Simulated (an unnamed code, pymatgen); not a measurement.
# An unknown phase: cell and symmetry from its lines

The list is the powder pattern of one crystalline phase, taken with neutrons of λ = 1 Å. It contains Pt, Mn and C. Its calculated density is 10.20 g/cm³.

Simulated with pymatgen: kinematic powder neutron diffraction, constant wavelength, bound coherent scattering lengths of natural elements, Lorentz factor 1/(sin² θ cos θ), nuclear scattering alone; no thermal factor. Listed are lines of intensity 2 or more between 1° and 85°.

```tsv
2θ (°)	I
14.632	11.1
20.750	100.0
25.485	7.6
33.088	9.2
36.351	69.0
44.919	6.6
47.494	43.0
49.967	6.7
54.664	3.8
56.912	63.9
63.344	6.1
65.405	39.0
67.433	4.2
71.404	5.2
73.354	22.3
79.096	2.9
80.983	59.7
82.860	4.4
```

**Task.** Index the lines, give the cell and say what the absences tell of the space group.

Take 1/d² = (2 sin θ/λ)² for each line. The values are whole multiples N of one number, 0.064867 Å⁻², so the metric is cubic with N = h² + k² + l².

```
2θ (°)  1/d² (Å⁻²)   N       hkl  a = d√N (Å)
14.632     0.06486   1       100       3.9264
20.750     0.12973   2       110       3.9264
25.485     0.19460   3       111       3.9263
33.088     0.32433   5       210       3.9263
36.351     0.38920   6       211       3.9264
44.919     0.58379   9  221, 300       3.9264
47.494     0.64867  10       310       3.9264
49.967     0.71354  11       311       3.9263
54.664     0.84326  13       320       3.9264
56.912     0.90815  14       321       3.9263
63.344     1.10273  17  410, 322       3.9263
65.405     1.16760  18  411, 330       3.9264
67.433     1.23247  19       331       3.9263
71.404     1.36221  21       421       3.9263
73.354     1.42708  22       332       3.9263
79.096     1.62167  25  430, 500       3.9263
80.983     1.68654  26  431, 510       3.9263
82.860     1.75141  27  511, 333       3.9263
```

Cell: a = 3.9263 Å; volume 60.5 Å³.

In the true structure no condition holds for general hkl: the lattice is primitive. The space group sets no further condition on zones or rows. Absences alone leave P23, Pm-3, P432, P-43m and Pm-3m; intensities must choose among them.

The cell's mass is ρV/1.6605 = 372 u, which 1 × Mn3PtC (371.91 u each) matches.

Structure used (Mn₃PtC, Pm-3m (no. 221)):

| site | atom | x | y | z |
| --- | --- | --- | --- | --- |
| 1a | Pt | 0 | 0 | 0 |
| 3c | Mn | 1/2 | 1/2 | 0 |
| 1b | C | 1/2 | 1/2 | 1/2 |

The structure is made up (other elements in a known structure type) and was relaxed with DFT (PBE) in that symmetry; it need not be stable.

What the underlying runs cost (Mn3PtC), all on 4 threads of Arm Neoverse V1, shared host:

| program | run | level | atoms | k-mesh | cutoff | wall time |
| --- | --- | --- | --- | --- | --- | --- |
| pymatgen | neutron powder pattern | – | – | – | – | 1.6 s |
| unnamed code | cell relaxation | PBE, spin-polarised | 5 | 7×7×7 | 420 eV | 10 s |

[Logs are printed without paths, hosts, clocks, repeated set-up lines and the standing remarks that a program may print on its own settings, such as how far it seeks lower states.]

[A formula made up here can match a known compound.]
